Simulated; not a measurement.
**Fe chain started as a dimerised line: period, moment and channels by functional**

How many channels does the Fe chain started as a dimerised line carry, and how sure is the answer?

Main program and level: unnamed code; DFT PBE, plane waves, PAW; relaxation of a chain's period, in the first sound run; inputs show where later runs differ.

Report form: the programs' logs are mostly left out.

## 1. The starting structure

The cell holds 2 atoms: 2 Fe. Its edges and angles: a = 7.500 Å, b = 7.500 Å, c = 5.016 Å, α = 90.0°, β = 90.0°, γ = 90.0°. Vacuum lies along a and b. The structure's axis is c.

## 2. The relaxed wire, level PBE, cutoff 420 eV

Band widths follow the bond lengths, so the chain is relaxed first. The atoms and the third cell vector are free; the box across stays fixed as vacuum. Moments are seeded so that a magnetic state can form if it lies lower. A Fermi-Dirac smearing is set since the result may be a metal. The pressure printed is a third of the stress's trace over the whole box, vacuum included; only the stress along the axis is relaxed.

input.yaml reads:

```yaml
crystal:
  lattice:
    - [7.5, 0.0, 0.0]
    - [0.0, 7.5, 0.0]
    - [0.0, 0.0, 5.016]
  atoms:
    - { symbol: Fe, position: [0.5, 0.5, 0.0], spin: 3.0 }
    - { symbol: Fe, position: [0.5, 0.5, 0.45], spin: 3.0 }
magnetization:
  spin_polarized: true
kpoints:
  mp_grid: { grid: [1, 1, 16] }
scf:
  occupations: { method: fermi_dirac, width: 0.05 }
hamiltonian:
  xc: pbe
relax:
  cell: { fix: [a, b, alpha, beta, gamma] }
  max_steps: 60
```

Command:

```sh
> dft run input.yaml --threads 4 --pin off --max-ram 8192MiB --backend cpu --events-out ev --progress --plain --runs-dir out
```

The job ended after 18 s (4 threads of Arm Neoverse V2, shared host; peak memory 0.59 GiB; 64 s of CPU time).

The steps of the relaxation:

```csv
step,energy less that of the first step (eV),largest force component (eV/Å),pressure (GPa),volume (Å³)
1,0.0000,0.5502,-0.90,282.15
2,-0.1188,0.4416,-0.66,271.08
3,-0.1602,0.7357,0.22,257.41
4,-0.1272,0.0173,0.20,251.27
5,-0.1751,0.3215,-0.13,257.83
6,-0.1857,0.1027,-0.10,260.26
7,-0.1863,0.0121,-0.13,260.23
8,-0.1863,0.0090,-0.13,259.98
9*,-0.1850,0.0079,-0.12,259.98
```

Relaxation steps marked * repeat the geometry before them on a plane-wave basis chosen anew for their cell, so energy and pressure can jump there. Relaxation step 4 was tried and not accepted.

The run keeps the 16 symmetry operations that it works with, so distortions that break them were not tested.

```csv
cell as run,before,after,change
c (Å),5.016,4.622,-7.9 %
```

The atoms that moved most (Å, along periodic axes as changes of fractional coordinates times the final cell, across vacuum about the mean position):

```csv
atom,dx,dy,dz,length
Fe1,0.000,0.000,-0.010,0.010
Fe2,0.000,0.000,0.010,0.010
```

Final coordinates:

```xyz
2
Lattice="7.5000 0.0000 0.0000 0.0000 7.5000 0.0000 0.0000 0.0000 4.6219" Properties=species:S:1:pos:R:3
Fe    3.7500    3.7500   -0.0104
Fe    3.7500    3.7500    2.0903
```

This step gave:

```
energy at zero smearing    : -8954.5841 eV
total moment               : 6.625 μB
absolute moment            : 6.777 μB
cell length along the wire : 4.622 Å
```

Site moment by atom:

```csv
atom,site moment (μB)
Fe1,2.88
Fe2,2.88
```

The cell's length comes to 4.622 Å with an absolute moment of 6.78 μB a cell.

## 3. The perfect wire, level PBE, cutoff 420 eV

This step: DFT PBE, plane waves, PAW; channels and complex bands of a perfect chain.

At the relaxed period the Bloch states of the perfect chain are found at each energy: those that move forward count the open channels, and those that decay describe how a disturbance dies away inside the wire itself. An energy step of 0.035 eV is under the 0.039 eV that the program asks for its thermal average at 300 K.

input.yaml reads:

```yaml
crystal:
  lattice:
    - [7.5, 0.0, 0.0]
    - [0.0, 7.5, 0.0]
    - [0.0, 0.0, 4.6218692191]
  atoms:
    - { symbol: Fe, position: [0.5, 0.5, 0.997739011], spin: 2.88 }
    - { symbol: Fe, position: [0.5, 0.5, 0.452260989], spin: 2.88 }
magnetization:
  spin_polarized: true
kpoints:
  mp_grid: { grid: [1, 1, 18] }
  band_path: { path: ["Γ", Z], npoints: 60 }
scf:
  occupations: { method: fermi_dirac, width: 0.05 }
hamiltonian:
  xc: pbe
output:
  transmission:
    e_range: [-2, 2]
    de: 0.035
    kmesh: [1, 1]
    reduced_basis: true
    leads: [[0, 0]]
  dos: { projected: true, e_range: [-6, 4] }
  write_potential: true
  write_density: true
  volumetric_format: npy
  elf: true
```

It took 31 s on 4 threads; peak memory 0.66 GiB.

Numbers from this step:

```yaml
energy_at_zero_smearing: -8954.5796 eV
total_moment: 6.603 μB
absolute_moment: 6.760 μB
channels_at_the_energy_nearest_the_fermi_level_spin_up: 1
channels_at_the_energy_nearest_the_fermi_level_spin_down: 2
conductance_of_the_lead_as_this_run_defines_it: 1.555 G₀
band_gap: 0 eV
```

The open channels of the lead by energy, zero at the Fermi level:

```csv
energy (eV),spin up,spin down
-2.000,4,1
-1.790,2,1
-1.615,2,1
-1.405,4,1
-1.195,4,1
-0.985,2,2
-0.810,1,2
-0.600,1,4
-0.390,1,2
-0.215,1,2
-0.005,1,2
0.205,1,1
0.415,1,2
0.590,1,4
0.800,1,3
1.010,1,5
1.185,1,4
1.395,1,4
1.605,3,4
1.815,3,3
```

Spin up; the slowest values at each energy, most degenerate partners merged, listed up to 1.5 1/Å. The Im kz of the slowest decaying states by energy, zero at the Fermi level:

```csv
energy (eV),decay 1 (Å⁻¹),decay 2 (Å⁻¹),decay 3 (Å⁻¹),decay 4 (Å⁻¹)
-2.000,0.678,0.858,1.22,1.25
-1.790,0.0874,0.808,0.947,1.20
-1.615,0.0694,0.891,1.01,1.19
-1.405,0.971,1.07,1.17,1.18
-1.195,1.04,1.13,1.15,1.15
-0.985,0.0604,1.09,1.13,1.13
-0.810,0.179,0.223,1.11,1.12
-0.600,0.244,0.350,1.08,1.10
-0.390,0.282,0.435,1.05,1.08
-0.215,0.302,0.491,1.03,1.07
-0.005,0.315,0.547,1.000,1.06
0.205,0.318,0.594,0.971,1.04
0.415,0.313,0.635,0.940,1.03
0.590,0.301,0.664,0.915,1.02
0.800,0.278,0.696,0.884,1.00
1.010,0.243,0.723,0.852,0.992
1.185,0.202,0.741,0.829,0.982
1.395,0.122,0.747,0.811,0.954
1.605,0.726,0.816,0.922,0.960
1.815,0.691,0.832,0.890,0.948
```

Spin down; the slowest values at each energy, most degenerate partners merged, listed up to 1.5 1/Å. Im kz of the slowest decaying states against energy, zero at the Fermi level:

```csv
energy (eV),decay 1 (Å⁻¹),decay 2 (Å⁻¹),decay 3 (Å⁻¹),decay 4 (Å⁻¹)
-2.000,0.617,0.689,1.09,1.18
-1.790,0.544,0.637,1.04,1.14
-1.615,0.472,0.588,1.00,1.10
-1.405,0.361,0.522,0.949,1.06
-1.195,0.179,0.443,0.888,1.01
-0.985,0.0248,0.342,0.817,0.953
-0.810,0.0341,0.218,0.747,0.900
-0.600,0.642,0.829,1.04,1.12
-0.390,0.165,0.498,0.743,1.02
-0.215,0.197,0.296,0.655,0.996
-0.005,0.0599,0.200,0.515,0.970
0.205,0.159,0.171,0.175,0.271
0.415,0.0924,0.123,0.182,0.917
0.590,0.160,0.175,0.896,0.957
0.800,0.132,0.153,0.328,0.869
1.010,0.538,0.844,0.893,1.08
1.185,0.269,0.648,0.823,0.865
1.395,0.506,0.746,0.800,0.830
1.605,0.641,0.779,0.793,0.823
1.815,0.0843,0.740,0.755,0.761
```

The electronic bands at the labelled points (eV, zero at the Fermi level):

```csv
point,up 17,up 18,up 19,up 20,down 12,down 13,down 14,down 15
Γ,-1.00,-1.00,-0.94,1.50,-0.70,-0.13,0.27,0.69
halfway,-1.49,-1.49,-1.23,0.98,-0.44,-0.04,0.37,0.60
Z,-2.06,-2.03,-1.29,-1.24,-0.58,-0.03,0.11,0.45
```

Spin density in the ca plane at fractional y = 0.500, with atoms of Fe within 0.2 Å of it.

Values in e/Å³, 22 rows by 14 columns, each cell a mean:
```
0.0 0.0 0.0 0.0 0.0 0.0 0.0 0.0 0.0 0.0 0.0 0.0 0.0 0.0
0.0 0.0 0.0 0.0 0.0 0.0 0.0 0.0 0.0 0.0 0.0 0.0 0.0 0.0
0.0 0.0 0.0 0.0 0.0 0.0 0.0 0.0 0.0 0.0 0.0 0.0 0.0 0.0
0.0 0.0 0.0 0.0 0.0 0.0 0.0 0.0 0.0 0.0 0.0 0.0 0.0 0.0
0.0 0.0 0.0 0.0 0.0 0.0 0.0 0.0 0.0 0.0 0.0 0.0 0.0 0.0
0.0 0.0 0.0 0.0 0.0 0.0 0.0 0.0 0.0 0.0 0.0 0.0 0.0 0.0
0.0 0.0 0.0 0.0 0.0 0.0 0.0 0.0 0.0 0.0 0.0 0.0 0.0 0.0
0.1 0.0 0.0 0.0 0.0 0.0 0.1 0.1 0.0 0.0 0.0 0.0 0.0 0.1
0.5 0.2 0.0 0.0 0.0 0.2 0.5 0.3 0.1 0.0 0.0 0.1 0.1 0.4
2.5 1.0 0.1 0.0 0.2 1.1 2.6 1.4 0.4 0.1 0.0 0.1 0.4 1.6
6.1 2.1 0.3 0.0 0.4 2.5 6.3 3.2 0.6 0.1 0.0 0.1 0.8 3.8
4.1 1.5 0.2 0.0 0.3 1.8 4.2 2.2 0.5 0.1 0.0 0.1 0.6 2.6
1.0 0.4 0.1 0.0 0.1 0.5 1.0 0.6 0.2 0.1 0.0 0.1 0.2 0.7
0.2 0.1 0.0 0.0 0.0 0.1 0.2 0.1 0.1 0.0 0.0 0.0 0.1 0.1
0.0 0.0 0.0 0.0 0.0 0.0 0.0 0.0 0.0 0.0 0.0 0.0 0.0 0.0
0.0 0.0 0.0 0.0 0.0 0.0 0.0 0.0 0.0 0.0 0.0 0.0 0.0 0.0
0.0 0.0 0.0 0.0 0.0 0.0 0.0 0.0 0.0 0.0 0.0 0.0 0.0 0.0
0.0 0.0 0.0 0.0 0.0 0.0 0.0 0.0 0.0 0.0 0.0 0.0 0.0 0.0
0.0 0.0 0.0 0.0 0.0 0.0 0.0 0.0 0.0 0.0 0.0 0.0 0.0 0.0
0.0 0.0 0.0 0.0 0.0 0.0 0.0 0.0 0.0 0.0 0.0 0.0 0.0 0.0
0.0 0.0 0.0 0.0 0.0 0.0 0.0 0.0 0.0 0.0 0.0 0.0 0.0 0.0
0.0 0.0 0.0 0.0 0.0 0.0 0.0 0.0 0.0 0.0 0.0 0.0 0.0 0.0
```
Columns run along c (4.6 Å), rows up along a (7.5 Å). Atoms in or near the plane, at fractional coordinates: Fe at (0.00, 0.50), Fe at (0.45, 0.50).

Electrostatic potential energy in the ca plane at fractional y = 0.500, with atoms of Fe within 0.2 Å of it. With pseudopotentials it is smooth inside the atoms' cores, unlike the true potential.

Values in eV, 22 rows by 14 columns, each cell a mean:
```
  2   2   2   2   2   2   2   2   2   2   2   2   2   2
  2   2   2   2   2   2   2   2   2   2   2   2   2   2
  2   2   2   2   2   2   2   2   2   2   2   2   2   2
  2   2   2   2   2   2   2   2   2   2   2   2   2   2
  2   2   2   2   2   2   2   2   2   2   2   2   2   2
  1   1   2   2   2   1   1   1   1   2   2   2   1   1
 -1   0   1   1   1   0  -1   0   0   1   1   1   0  -1
 -6  -4  -2  -1  -2  -4  -6  -5  -3  -1   0  -1  -3  -5
-28 -19  -8  -4  -9 -21 -29 -24 -12  -4  -2  -4 -13 -25
-51 -41 -20  -8 -23 -43 -51 -47 -28  -9  -4 -10 -31 -48
-54 -50 -29 -13 -33 -52 -54 -53 -38 -13  -5 -15 -41 -54
-54 -47 -25 -11 -28 -49 -54 -51 -34 -11  -4 -13 -36 -52
-40 -29 -12  -6 -14 -31 -40 -34 -18  -5  -3  -6 -20 -36
-13  -8  -3  -2  -4  -9 -13 -11  -5  -2  -1  -2  -6 -11
 -2  -1   0   1   0  -1  -2  -2  -1   0   1   0  -1  -2
  1   1   1   2   1   1   1   1   1   1   1   1   1   1
  2   2   2   2   2   2   2   2   2   2   2   2   2   2
  2   2   2   2   2   2   2   2   2   2   2   2   2   2
  2   2   2   2   2   2   2   2   2   2   2   2   2   2
  2   2   2   2   2   2   2   2   2   2   2   2   2   2
  2   2   2   2   2   2   2   2   2   2   2   2   2   2
  2   2   2   2   2   2   2   2   2   2   2   2   2   2
```
Columns run along c (4.6 Å; values clipped at the 3rd and 97th percentile), rows up along a (7.5 Å). Atoms in or near the plane, at fractional coordinates: Fe at (0.00, 0.50), Fe at (0.45, 0.50).

ELF of down spins in the ca plane at fractional y = 0.500, with atoms of Fe within 0.2 Å of it. It is the smooth field of the valence electrons, not physical close to the nuclei.

Ten even steps from '_' (0.02) to '@' (0.88), each cell a mean:
```
____________________________
____________________________
..::::--::::..____________..
::==++++++==::..............
--++##%%##++--::..::::::..::
--**%%@@%%**--::::--==--::::
::++%%@@##++::..::==++==::..
..::**%%++::..__..--++--..__
--::--**--::--::..::==::..--
%%++------++%%##--::==::--##
@@##--::--##@@%%==::--::++@@
@@**------##@@%%==::--::==%%
++----++----++==::::==::::==
..::++##==::......--++--....
..==##%%##==....::==++--::..
--**%%@@%%++--::::--==--::::
--**%%%%##++--::::::--::::::
--==**##**==--..............
::--====--::....__________..
..............______________
____________________________
____________________________
```
Columns run along c (4.6 Å), rows up along a (7.5 Å). Atoms in or near the plane, at fractional coordinates: Fe at (0.00, 0.50), Fe at (0.45, 0.50).

By hand: the program gives 2.1414 × 10^14 S/m² over the cell's cross-section of 56.25 Å² = 5.625 × 10^-19 m², so one cell conducts 1.205 × 10^-4 S. Divided by G0 = 2e²/h = 7.748 × 10^-5 S this is 1.55 G0, a resistance of 8.30 kΩ.

At the computed energy nearest the Fermi level there are 1 spin-up and 2 spin-down channels, and the thermal average gives 1.55 G₀.

## 4. The relaxed wire

This step: DFT RPBE, plane waves, PAW; relaxation of a chain's period.

The relaxation is repeated under another functional. RPBE strengthens the exchange enhancement and tends to longer, weaker bonds than PBE.

input.yaml, the sections that differ from step 3:

```yaml
crystal:
  lattice:
    - [7.5, 0.0, 0.0]
    - [0.0, 7.5, 0.0]
    - [0.0, 0.0, 5.016]
  atoms:
    - { symbol: Fe, position: [0.5, 0.5, 0.0], spin: 3.0 }
    - { symbol: Fe, position: [0.5, 0.5, 0.45], spin: 3.0 }
kpoints:
  mp_grid: { grid: [1, 1, 16] }
hamiltonian:
  xc: rpbe
relax:
  cell: { fix: [a, b, alpha, beta, gamma] }
  max_steps: 60
# magnetization, scf: as in step 3
# output: removed
```

Wall time 13 s (4 threads); peak memory 0.59 GiB.

The steps of the relaxation:

```csv
step,energy less that of the first step (eV),largest force component (eV/Å),pressure (GPa),volume (Å³)
1,0.0000,0.4036,-0.70,282.15
2,-0.0641,0.3290,-0.51,273.96
3,-0.0969,0.3932,0.12,261.58
4,-0.1068,0.1068,-0.16,264.17
5,-0.1074,0.0344,-0.14,265.05
6,-0.1077,0.0027,-0.13,264.44
7*,-0.1063,0.0023,-0.13,264.44
```

Relaxation steps marked * repeat the geometry before them on a plane-wave basis chosen anew for their cell, so energy and pressure can jump there.

Forces are held to the 16 operations that the run works with; a distortion that breaks them can't arise in this run.

```csv
cell as run,before,after,change
c (Å),5.016,4.701,-6.3 %
```

The relaxed structure:

```
Fe
1.0
     7.50000    0.00000    0.00000
     0.00000    7.50000    0.00000
     0.00000    0.00000    4.70119
Fe
2
Direct
  0.50000 0.50000 0.99946
  0.50000 0.50000 0.45054
```

The cell's length comes to 4.701 Å, +1.7 % against the first run, with an absolute moment of 6.84 μB a cell.

## 5. The perfect wire, level RPBE, cutoff 420 eV

This step: DFT RPBE, plane waves, PAW; channels and complex bands of a perfect chain.

The channels are counted again under RPBE, at the period that it gave.

input.yaml reads:

```yaml
crystal:
  lattice:
    - [7.5, 0.0, 0.0]
    - [0.0, 7.5, 0.0]
    - [0.0, 0.0, 4.7011903353]
  atoms:
    - { symbol: Fe, position: [0.5, 0.5, 0.999458997], spin: 2.9 }
    - { symbol: Fe, position: [0.5, 0.5, 0.450541003], spin: 2.9 }
magnetization:
  spin_polarized: true
kpoints:
  mp_grid: { grid: [1, 1, 18] }
  band_path: { path: ["Γ", Z], npoints: 60 }
scf:
  occupations: { method: fermi_dirac, width: 0.05 }
hamiltonian:
  xc: rpbe
output:
  transmission:
    e_range: [-2, 2]
    de: 0.035
    kmesh: [1, 1]
    reduced_basis: true
    leads: [[0, 0]]
  dos: { projected: true, e_range: [-6, 4] }
```

The job ended after 36 s (4 threads; peak memory 0.66 GiB; 2.2 min of CPU time).

At the computed energy nearest the Fermi level there are 1 spin-up and 3 spin-down channels, and the thermal average gives 1.60 G₀.

## 6. Relaxing the period, cutoff 500 eV

This step: DFT r2SCAN, plane waves, PAW; relaxation of a chain's period.

The relaxation is repeated under another functional. r2SCAN also reads the kinetic-energy density; it often gives larger moments and wider gaps than PBE, at a higher cost. Against the first PBE run of this kind, the cutoff is 500 eV against 420.

input.yaml, the sections that differ from step 5:

```yaml
crystal:
  lattice:
    - [7.5, 0.0, 0.0]
    - [0.0, 7.5, 0.0]
    - [0.0, 0.0, 5.016]
  atoms:
    - { symbol: Fe, position: [0.5, 0.5, 0.0], spin: 3.0 }
    - { symbol: Fe, position: [0.5, 0.5, 0.45], spin: 3.0 }
kpoints:
  mp_grid: { grid: [1, 1, 16] }
hamiltonian:
  xc: r2scan
relax:
  cell: { fix: [a, b, alpha, beta, gamma] }
  max_steps: 60
# magnetization, scf: as in step 5
# output: removed
```

The job ended after 84 s (4 threads; peak memory 1.2 GiB; 5.4 min of CPU time).

Relaxation path:

```csv
step,energy less that of the first step (eV),largest force component (eV/Å),pressure (GPa),volume (Å³)
1,0.0000,0.4472,-0.89,282.15
2,-0.1216,0.4005,-0.60,270.55
3,-0.1501,0.6630,0.21,256.53
4,-0.1616,0.1071,0.01,257.42
5,-0.1719,0.2562,-0.16,262.29
6,-0.1691,0.3516,-0.11,265.69
7,-0.1761,0.0497,-0.14,263.36
8,-0.1762,0.0055,-0.13,263.41
9*,-0.1746,0.0053,-0.14,263.41
```

Relaxation steps marked * repeat the geometry before them on a plane-wave basis chosen anew for their cell, so energy and pressure can jump there. Relaxation step 6 was tried and not accepted.

Forces are held to the 16 operations that the run works with; a distortion that breaks them can't arise in this run.

```csv
cell as run,before,after,change
c (Å),5.016,4.683,-6.6 %
```

The atoms that moved most (Å, along periodic axes as changes of fractional coordinates times the final cell, across vacuum about the mean position):

```csv
atom,dx,dy,dz,length
Fe1,0.000,0.000,0.011,0.011
Fe2,0.000,0.000,-0.011,0.011
```

Final coordinates:

```xyz
2
Lattice="7.5000 0.0000 0.0000 0.0000 7.5000 0.0000 0.0000 0.0000 4.6829" Properties=species:S:1:pos:R:3
Fe    3.7500    3.7500    0.0113
Fe    3.7500    3.7500    2.0960
```

The cell's length comes to 4.683 Å, +1.3 % against the first run, with an absolute moment of 7.27 μB a cell.

## 7. Bands of the perfect wire, level r2SCAN, cutoff 500 eV

This step: DFT r2SCAN, plane waves, PAW; channels and complex bands of a perfect chain.

The channels are counted again under r2SCAN, at the period that it gave. Its window is narrower, to save time.

input.yaml reads:

```yaml
crystal:
  lattice:
    - [7.5, 0.0, 0.0]
    - [0.0, 7.5, 0.0]
    - [0.0, 0.0, 4.6828538837]
  atoms:
    - { symbol: Fe, position: [0.5, 0.5, 0.002410077], spin: 3.08 }
    - { symbol: Fe, position: [0.5, 0.5, 0.447589923], spin: 3.08 }
magnetization:
  spin_polarized: true
kpoints:
  mp_grid: { grid: [1, 1, 18] }
  band_path: { path: ["Γ", Z], npoints: 60 }
scf:
  occupations: { method: fermi_dirac, width: 0.05 }
hamiltonian:
  xc: r2scan
output:
  transmission:
    e_range: [-0.7, 0.7]
    de: 0.035
    kmesh: [1, 1]
    reduced_basis: true
    leads: [[0, 0]]
  dos: { projected: true, e_range: [-6, 4] }
```

It took 4.5 min on 4 threads; peak memory 1.2 GiB.

At the computed energy nearest the Fermi level there are 1 spin-up and 2 spin-down channels, and the thermal average gives 1.45 G₀. The absolute moment is 7.12 μB here against 7.27 μB at the end of the relaxation, so the two runs did not end in the same magnetic state.

## 8. The relaxed wire

This step: DFT LDA, plane waves, PAW; relaxation of a chain's period.

The relaxation is repeated under another functional. LDA has no gradient terms and tends to overbind, so it marks the short end of the likely bond lengths.

input.yaml, the sections that differ from step 7:

```yaml
crystal:
  lattice:
    - [7.5, 0.0, 0.0]
    - [0.0, 7.5, 0.0]
    - [0.0, 0.0, 5.016]
  atoms:
    - { symbol: Fe, position: [0.5, 0.5, 0.0], spin: 3.0 }
    - { symbol: Fe, position: [0.5, 0.5, 0.45], spin: 3.0 }
kpoints:
  mp_grid: { grid: [1, 1, 16] }
hamiltonian:
  xc: lda
relax:
  cell: { fix: [a, b, alpha, beta, gamma] }
  max_steps: 60
# magnetization, scf: as in step 7
# output: removed
```

It took 17 s on 4 threads; peak memory 0.54 GiB.

The steps of the relaxation:

```csv
step,energy less that of the first step (eV),largest force component (eV/Å),pressure (GPa),volume (Å³)
1,0.0000,0.9557,-1.37,282.15
2,-0.2658,0.7212,-1.09,268.50
3,-0.3945,1.2145,-0.01,254.57
4,-0.4072,0.3636,0.23,240.92
5,-0.4477,0.3125,-0.30,250.84
6,-0.4549,0.1615,-0.08,248.88
7,-0.4559,0.0394,-0.12,248.78
8,-0.4560,0.0051,-0.11,248.83
9*,-0.4544,0.0101,-0.11,248.83
10,-0.4544,0.0030,-0.12,248.83
11*,-0.4544,0.0030,-0.12,248.83
```

Relaxation steps marked * repeat the geometry before them on a plane-wave basis chosen anew for their cell, so energy and pressure can jump there.

Forces are held to the 16 operations that the run works with; a distortion that breaks them can't arise in this run.

```csv
cell as run,before,after,change
c (Å),5.016,4.424,-11.8 %
```

The atoms that moved most (Å, along periodic axes as changes of fractional coordinates times the final cell, across vacuum about the mean position):

```csv
atom,dx,dy,dz,length
Fe1,0.000,0.000,-0.018,0.018
Fe2,0.000,0.000,0.018,0.018
```

Final coordinates:

```cif
data_structure
_symmetry_space_group_name_H-M 'P 1'
_symmetry_Int_Tables_number 1
_cell_length_a 7.5000
_cell_length_b 7.5000
_cell_length_c 4.4237
_cell_angle_alpha 90.000
_cell_angle_beta 90.000
_cell_angle_gamma 90.000
_cell_volume 248.83
loop_
_atom_site_label
_atom_site_type_symbol
_atom_site_fract_x
_atom_site_fract_y
_atom_site_fract_z
_atom_site_occupancy
Fe1 Fe 0.50000 0.50000 0.99586 1
Fe2 Fe 0.50000 0.50000 0.45414 1
```

The cell's length comes to 4.424 Å, -4.3 % against the first run, with an absolute moment of 6.63 μB a cell.

[end of part 1 of 2]

[Logs are printed without paths, hosts, clocks, repeated set-up lines and the standing remarks that a program may print on its own settings, such as how far it seeks lower states.]

[Hosts, paths, dates, database ids (printed as entryN), source tags and the programs' standing remarks are cut or masked in the printed files.]
